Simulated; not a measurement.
```xyz
3
Lattice="3.264 0.000 0.000 -1.632 2.826 0.000 0.000 0.000 2.887" Properties=species:S:1:pos:R:3 pbc="T T T" subject="Lattice dynamics of GeH2 (model cell, started as CdI2 type)" method="DFT PBEsol, scalar-relativistic, plane waves, PAW" program="unnamed code" settings_of_one_run="cutoff 420 eV, 12×12×16 k-mesh, 3×3×4 q-mesh, Methfessel-Paxton occupations, smearing width 0.15 eV" cost="5 runs, 4.8 min in all on 4 threads of Arm Neoverse V2, shared host (the runs of this entry)" notes="The structure was built from a prototype and need not be the compound’s stable phase. The program’s warnings: phonon interpolation lacks quadrupole term and vibrations at or below zero. With no gap, or one that is small against the smearing, the frequencies hang on the k mesh and the smearing, most of all near Kohn anomalies. The starting cell was built on a prototype and not taken from a measurement, so the phase need not exist. These are harmonic frequencies at zero temperature: anharmonic shifts, linewidths and thermal expansion are left out." space_group_after_relaxation_within_0p01_a="P-3m1" volume_per_atom="8.88 Å³" electronic_character="no gap on this mesh" highest_optical_mode_at_the_zone_centre_no_lo_to_term="931 cm⁻¹" lowest_optical_zone_centre_mode="-523 cm⁻¹" lowest_mode_on_the_q_mesh_acoustic_modes_at_gamma_apart="-731 cm⁻¹" highest_frequency_on_the_path_or_at_a_solved_wavevector="937 cm⁻¹" imaginary_modes_on_the_3x3x4_q_mesh="yes"
Ge    0.000    0.000    0.000
H     0.000    1.884    0.641
H     1.632    0.942    2.246
```

[Logs are printed without paths, hosts, clocks, repeated set-up lines and the standing remarks that a program may print on its own settings, such as how far it seeks lower states.]

[Hosts, paths, dates, database ids (printed as entryN), source tags and the programs' standing remarks are cut or masked in the printed files.]
